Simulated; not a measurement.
# 2H-MoSSe bilayer (2H stacking) in a perpendicular field, part 2 of 2

What dipole does a perpendicular field induce in the 2H-MoSSe bilayer (2H stacking), and does the gap follow? A positive field points along +c.

Plane-wave DFT, PBE-D3(BJ), built-in PAW (set soft_1); PAW set soft_1 (the session's first sound run).

So far, gap along the path (eV): step 3 (single point, field 0) 0.871; step 5 (field -0.03 V/Å) 0.888; step 6 (field 0.15 V/Å) 0.781; step 7 (field 0.25 V/Å) 0.716; step 8 (field -0.25 V/Å) 0.995.

## (12) Response, atoms relaxed

This step: plane-wave DFT, PBE-D3(BJ), built-in PAW (set soft_1); response to a field along the normal, atoms relaxed; PAW set soft_1.

The same analysis on the two relaxed runs holds the ionic part too; their mesh is coarser, so small differences from the held value can come from that.

Numbers from this step:

```yaml
equivalent_conductor_thickness_p_eps_0ae: 10.82 Å
distance_between_the_outer_atoms: 9.459 Å
```

The dipole of the cell by applied field:

```tsv
applied field (V/Å)	dipole of the cell (e·Å)
-0.1000	-0.123
0.1000	-0.0159
```

Local field over the applied field, running mean. From the potentials at -0.1 and 0.1 V/Å; running mean over 2.5 Å. Table of local field over applied field by z:

z (Å), local field over applied field and a bar from the least value:
```
      4.5      0.998 ##############################
      5.0      0.995 ##############################
      5.5      0.986 ##############################
      6.0      0.962 #############################
      6.5      0.911 ###########################
      7.0      0.816 #########################
      7.5      0.615 ###################
      8.0      0.448 ##############
      8.5      0.258 ########
      9.0      0.151 #####
      9.5      0.028 ##
     10.0      0.021 #
     10.5      0.055 ##
     11.0      0.044 ##
     11.5     -0.027 
     12.0      0.072 ###
     12.5      0.168 ######
     13.0      0.163 ######
     13.5      0.241 ########
     14.0      0.291 #########
     14.5      0.208 #######
     15.0      0.069 ###
     15.5      0.058 ##
     16.0      0.110 ####
     16.5      0.072 ###
     17.0      0.050 ##
     17.5      0.146 #####
     18.0      0.161 #####
     18.5      0.136 #####
     19.0      0.304 ##########
     19.5      0.509 ################
     20.0      0.657 ####################
     20.5      0.799 ########################
     21.0      0.922 ############################
     21.5      0.972 #############################
     22.0      0.990 ##############################
     22.5      0.997 ##############################
     23.0      0.999 ##############################
```

Electrons, planar mean, per unit field. Table of induced electron density by z:

```tsv
z (Å)	induced electron density (e/Å³ per V/Å)
4.5	7.3e-6
5.0	2.0e-5
5.5	6.6e-5
6.0	1.9e-4
6.5	4.8e-4
7.0	0.00113
7.5	0.00198
8.0	9.1e-4
8.5	-0.0124
9.0	9.3e-4
9.5	0.0132
10.0	-0.00299
10.5	-0.00385
11.0	0.00471
11.5	-1.9e-5
12.0	-2.0e-4
12.5	2.7e-4
13.0	0.00214
13.5	9.9e-4
14.0	0.00280
14.5	0.00502
15.0	0.0298
15.5	-0.0232
16.0	0.00196
16.5	0.0132
17.0	-0.00291
17.5	-0.0110
18.0	-0.00170
18.5	-0.00204
19.0	-0.00494
19.5	-0.00542
20.0	-0.00258
20.5	-1.0e-3
21.0	-3.6e-4
21.5	-1.2e-4
22.0	-4.1e-5
22.5	-1.3e-5
23.0	-3.3e-6
```

The induced dipole is that of a conductor 10.82 Å thick.

## (13) Same geometry, cutoff 420 eV, functional LDA

This step: plane-wave DFT, LDA, built-in PAW (set soft_1); PAW set soft_1.

The geometry is kept and the functional is LDA; other changes against the main runs: SCF threshold 1.0e-10 → 1.0e-09 eV, k-mesh 18×18×1 → 6×6×1 and no dispersion term, which doesn't act on the electrons.

The input, input.yaml:

```yaml
crystal:
  lattice:
    - [3.2141734825, 0.0, 0.0]
    - [-1.6070867413, 2.783555888, 0.0]
    - [0.0, 0.0, 27.4576133397]
  atoms:
    - { symbol: Se, position: [0.3333333333, 0.6666666667, 0.3277779423] }
    - { symbol: Mo, position: [0.0, 0.0, 0.3900356827] }
    - { symbol: S, position: [0.3333333333, 0.6666666667, 0.445861572] }
    - { symbol: Se, position: [0.0, 0.0, 0.5541143924] }
    - { symbol: Mo, position: [0.3333333333, 0.6666666667, 0.6163523216] }
    - { symbol: S, position: [0.0, 0.0, 0.6722220577] }
kpoints:
  mp_grid: { grid: [6, 6, 1] }
hamiltonian:
  xc: lda
  pseudopotentials: { kind: paw, paw: { folder: soft_1 }, xc_functional: pbe }
scf:
  occupations: { method: fermi_dirac, width: 0.05 }
  convergence: { dr2_threshold: 1.0e-09 }
efield:
  axis: 3
  dipole_correction: true
  ramp_position: 0.9545
  ramp_width: 0.0856
  amplitude: 0.1
output:
  write_potential: true
  write_density: true
  volumetric_format: npy
```

The run is started by

```sh
dft run input.yaml --threads 4 --pin off --max-ram 6144MiB --backend cpu --events-out ev --progress --plain --runs-dir out
```

Wall time 3.3 s (4 threads of Arm Neoverse V2, shared host); peak memory 0.53 GiB.

This step gave:

- dipole along the normal: -0.01181 e·Å

The dipole is -0.0118 e·Å.

## (14) Same geometry, cutoff 420 eV, functional LDA (run 2)

The same run in the opposite field.

Changes to input.yaml since step 13:

```diff
@@ -25,3 +25,3 @@
   ramp_width: 0.0856
-  amplitude: 0.1
+  amplitude: -0.1
 output:
```

It took 3.2 s on 4 threads; peak memory 0.53 GiB.

The dipole is -0.119 e·Å.

## (15) Response at this level

This step: plane-wave DFT, LDA, built-in PAW (set soft_1); response to a field along the normal, atoms held; PAW set soft_1.

The two signs of the field give the slope at this level.

Numbers from this step:

| Item | Value |
| --- | --- |
| equivalent conductor thickness p/(ε₀AE) | 10.85 Å |
| distance between the outer atoms | 9.458 Å |

The induced dipole is that of a conductor 10.85 Å thick.

## (16) Same geometry, cutoff 420 eV, functional PBE

This step: plane-wave DFT, PBE, built-in PAW (set soft_1); PAW set soft_1.

The geometry is kept and the functional is PBE; other changes against the main runs: SCF threshold 1.0e-10 → 1.0e-09 eV, k-mesh 18×18×1 → 6×6×1 and no dispersion term, which doesn't act on the electrons.

Changes to input.yaml since step 14:

```diff
@@ -15,4 +15,4 @@
 hamiltonian:
-  xc: lda
-  pseudopotentials: { kind: paw, paw: { folder: soft_1 }, xc_functional: pbe }
+  xc: pbe
+  pseudopotentials: { kind: paw, paw: { folder: soft_1 } }
 scf:
@@ -25,3 +25,3 @@
   ramp_width: 0.0856
-  amplitude: -0.1
+  amplitude: 0.1
 output:
```

Run time: 3.4 s. Hardware: 4 threads; peak memory 0.55 GiB; 12 s of CPU time.

The dipole is -0.0157 e·Å.

## (17) Same geometry, cutoff 420 eV, functional PBE (run 2)

Changes to input.yaml since step 16:

```diff
@@ -25,3 +25,3 @@
   ramp_width: 0.0856
-  amplitude: 0.1
+  amplitude: -0.1
 output:
```

Elapsed: 3.5 s, on 4 threads; peak memory 0.54 GiB.

The dipole is -0.123 e·Å.

## (18) Response at this level

This step: plane-wave DFT, PBE, built-in PAW (set soft_1); response to a field along the normal, atoms held; PAW set soft_1.

The induced dipole is that of a conductor 10.82 Å thick.

## (19) Same geometry, cutoff 500 eV, functional r2SCAN

This step: plane-wave DFT, r2SCAN, built-in PAW (set soft_1); PAW set soft_1.

The geometry is kept and the functional is r2SCAN; other changes against the main runs: SCF threshold 1.0e-10 → 1.0e-09 eV, cutoff 420 → 500, k-mesh 18×18×1 → 6×6×1 and no dispersion term, which doesn't act on the electrons.

Changes to input.yaml since step 17:

```diff
@@ -15,3 +15,3 @@
 hamiltonian:
-  xc: pbe
+  xc: r2scan
   pseudopotentials: { kind: paw, paw: { folder: soft_1 } }
@@ -25,3 +25,3 @@
   ramp_width: 0.0856
-  amplitude: -0.1
+  amplitude: 0.1
 output:
```

It took 8 s on 4 threads; peak memory 0.97 GiB; 30 s of CPU time.

The dipole is -0.0167 e·Å.

## (20) Same geometry, cutoff 500 eV, functional r2SCAN (run 2)

Changes to input.yaml since step 19:

```diff
@@ -25,3 +25,3 @@
   ramp_width: 0.0856
-  amplitude: 0.1
+  amplitude: -0.1
 output:
```

Wall time 8.9 s (4 threads); peak memory 0.98 GiB; 34 s of CPU time.

The dipole is -0.122 e·Å.

## (21) Response at this level

This step: plane-wave DFT, r2SCAN, built-in PAW (set soft_1); response to a field along the normal, atoms held; PAW set soft_1.

The induced dipole is that of a conductor 10.70 Å thick.

## (22) Same geometry, cutoff 420 eV, functional HSE06

This step: plane-wave DFT, HSE06, built-in PAW (set soft_1); PAW set soft_1.

The geometry is kept and the functional is HSE06; other changes against the main runs: SCF threshold 1.0e-10 → 1.0e-09 eV, k-mesh 18×18×1 → 6×6×1 and no dispersion term, which doesn't act on the electrons.

Changes to input.yaml since step 20:

```diff
@@ -15,3 +15,3 @@
 hamiltonian:
-  xc: r2scan
+  xc: hse06
   pseudopotentials: { kind: paw, paw: { folder: soft_1 } }
@@ -25,3 +25,3 @@
   ramp_width: 0.0856
-  amplitude: -0.1
+  amplitude: 0.1
 output:
```

It took 38 s on 4 threads; peak memory 3.2 GiB.

The dipole is -0.0218 e·Å.

## (23) Same geometry, cutoff 420 eV, functional HSE06 (run 2)

Changes to input.yaml since step 22:

```diff
@@ -25,3 +25,3 @@
   ramp_width: 0.0856
-  amplitude: 0.1
+  amplitude: -0.1
 output:
```

Run time: 37 s. Hardware: 4 threads; peak memory 3.2 GiB; 2.3 min of CPU time.

The dipole is -0.127 e·Å.

## (24) Side by side

Times are for 4 threads of Arm Neoverse V2, shared host. Results by setting:

```tsv
no.	functional	field	dipole along the normal (e·Å)	time	memory (GiB)
1	lda	0.1 V/Å	-0.01181	3.3 s	0.53
2	lda	-0.1 V/Å	-0.1191	3.2 s	0.53
3	pbe	0.1 V/Å	-0.01565	3.4 s	0.55
4	pbe	-0.1 V/Å	-0.1226	3.5 s	0.54
5	r2scan	0.1 V/Å	-0.01666	8 s	0.97
6	r2scan	-0.1 V/Å	-0.1224	8.9 s	0.98
7	hse06	0.1 V/Å	-0.02182	38 s	3.2
8	hse06	-0.1 V/Å	-0.1270	37 s	3.2
```

## (25) Response at this level

This step: plane-wave DFT, HSE06, built-in PAW (set soft_1); response to a field along the normal, atoms held; PAW set soft_1.

The induced dipole is that of a conductor 10.63 Å thick.

## (26) Varying the input

This step: plane-wave DFT, PBE-D3(BJ), built-in PAW (set soft_1).

An input spoilt on purpose, to show how the run answers: it repeats the earlier run at 0.03 V/Å with crystal.atoms[5].position from [0.0, -0.0, 0.6722220577] to [0.0311122, 0.0, 0.55411439], and scf.max_iter set to 80.

The input, input.yaml:

```yaml
crystal:
  lattice:
    - [3.2141734825, 0.0, 0.0]
    - [-1.6070867413, 2.783555888, 0.0]
    - [0.0, 0.0, 27.4576133397]
  atoms:
    - { symbol: Se, position: [0.3333333333, 0.6666666667, 0.3277779423] }
    - { symbol: Mo, position: [0.0, 0.0, 0.3900356827] }
    - { symbol: S, position: [0.3333333333, 0.6666666667, 0.445861572] }
    - { symbol: Se, position: [0.0, 0.0, 0.5541143924] }
    - { symbol: Mo, position: [0.3333333333, 0.6666666667, 0.6163523216] }
    - { symbol: S, position: [0.0311122, 0.0, 0.55411439] }
kpoints:
  mp_grid: { grid: [18, 18, 1] }
  band_path:
    path: [[0, 0, 0], [0.5, 0, 0], [0.33333333, 0.33333333, 0], [0, 0, 0]]
    npoints: 16
hamiltonian:
  xc: pbe
  dispersion: d3bj
  pseudopotentials: { kind: paw, paw: { folder: soft_1 } }
scf:
  occupations: { method: fermi_dirac, width: 0.05 }
  convergence: { dr2_threshold: 1.0e-10 }
  max_iter: 80
efield:
  axis: 3
  dipole_correction: true
  ramp_position: 0.97
  ramp_width: 0.06
  amplitude: 0.03
output:
  write_potential: true
  write_density: true
  volumetric_format: npy
```

Run time: 2.5 min. Hardware: 4 threads; peak memory 1.9 GiB; 9.8 min of CPU time.

```tsv
quantity	this run	earlier run	difference
dipole along the normal (e·Å)	-0.01623	-0.05340	0.037
```

It moves by +0.0372 e·Å.

The fault (atoms that overlap) shows in the results, which are not taken further.

## (27) A changed input

Another changed input: it repeats the earlier run at 0.03 V/Å with scf.occupations.width from 0.05 removed, scf.occupations.method from fermi_dirac to tetrahedron_uncorrected and basis.xc_grid to 3.

Changes to input.yaml since step 26:

```diff
@@ -11,3 +11,3 @@
     - { symbol: Mo, position: [0.3333333333, 0.6666666667, 0.6163523216] }
-    - { symbol: S, position: [0.0311122, 0.0, 0.55411439] }
+    - { symbol: S, position: [0.0, 0.0, 0.6722220577] }
 kpoints:
@@ -22,5 +22,4 @@
 scf:
-  occupations: { method: fermi_dirac, width: 0.05 }
+  occupations: { method: tetrahedron_uncorrected }
   convergence: { dr2_threshold: 1.0e-10 }
-  max_iter: 80
 efield:
@@ -35 +34,3 @@
   volumetric_format: npy
+basis:
+  xc_grid: 3
```

Elapsed: 20 s, on 4 threads; peak memory 0.86 GiB.

Numbers from this step:

```yaml
gap_on_the_k_mesh: 0.8539 eV
dipole_along_the_normal: -0.05340 e·Å
gap_along_the_path: 0.8539 eV
smallest_direct_gap_along_the_path: 1.026 eV
gap_the_smaller_of_path_and_mesh: 0.8539 eV
```

The electronic bands at the labelled points (eV, zero at the Fermi level):

```tsv
point	band 33	band 34	band 35	band 36	band 37	band 38	band 39	band 40
Γ	-1.30	-1.30	-0.63	0.00	2.04	2.04	2.40	2.40
halfway	-1.68	-1.54	-1.39	-0.84	1.11	1.55	1.77	2.23
M	-1.52	-1.49	-0.84	-0.80	1.37	1.75	2.04	2.46
halfway	-2.42	-2.07	-1.06	-0.39	1.24	1.89	2.08	2.37
K	-2.80	-2.29	-0.83	-0.17	0.86	1.53	1.85	2.55
halfway	-1.92	-1.42	-1.33	-0.76	0.85	1.47	1.55	2.05
Γ	-1.30	-1.30	-0.63	0.00	2.04	2.04	2.40	2.40
```

```tsv
quantity	this run	earlier run	difference
dipole along the normal (e·Å)	-0.05340	-0.05340	-6.7e-6
gap along the path (eV)	0.8539	0.8540	-7.8e-5
smallest direct gap along the path (eV)	1.026	1.026	-1.1e-4
```

Nothing in the table moves by 0.01 in its unit (for the dipole 0.5 % and 5e-5 e·Å). The run took 16 SCF cycles against 17.

The path shows an indirect gap of 0.85 eV (valence top at Γ, conduction bottom between K and Γ). The least direct gap is 1.03 eV.

## (28) Outcome

```
gap without field                             : 0.871 eV
ionisation energy, upper face                 : 5.84 eV
electron affinity, upper face                 : 4.97 eV
step between the vacuum levels                : 1.40 eV
equivalent conductor thickness, atoms held    : 10.8 Å
equivalent conductor thickness, atoms relaxed : 10.8 Å
equivalent conductor thickness, LDA           : 10.8 Å
equivalent conductor thickness, PBE           : 10.8 Å
equivalent conductor thickness, r2SCAN        : 10.7 Å
equivalent conductor thickness, HSE06         : 10.6 Å
```

The induced dipole equals that of a perfect conductor 10.81 Å thick, while the outer atoms lie 9.46 Å apart; an out-of-plane ε follows only once a thickness t is chosen, by 1 − 1/ε = 10.81 Å / t. The two faces differ: the vacuum level above lies 1.40 eV higher than the one below. The gap goes from 0.87 eV to 1.00 eV at -0.25 V/Å. Across the functionals the thickness runs from 10.63 to 10.85 Å; those runs use a coarser k-mesh, so they are to be compared with each other. With the field reversed the gap is 0.72 eV at 0.25 V/Å. Semilocal functionals give gaps that are too small, and excitons are not included. Spin-orbit coupling is left out, which matters for the bands of elements this heavy.

[Logs are printed without paths, hosts, clocks, repeated set-up lines and the standing remarks that a program may print on its own settings, such as how far it seeks lower states.]

[Hosts, paths, dates, database ids (printed as entryN), source tags and the programs' standing remarks are cut or masked in the printed files.]

[Maps of the electrostatic potential energy from the program leave out the sawtooth potential of an applied field or a dipole correction, so their vacuum need not be flat; planar profiles and work functions include it.]
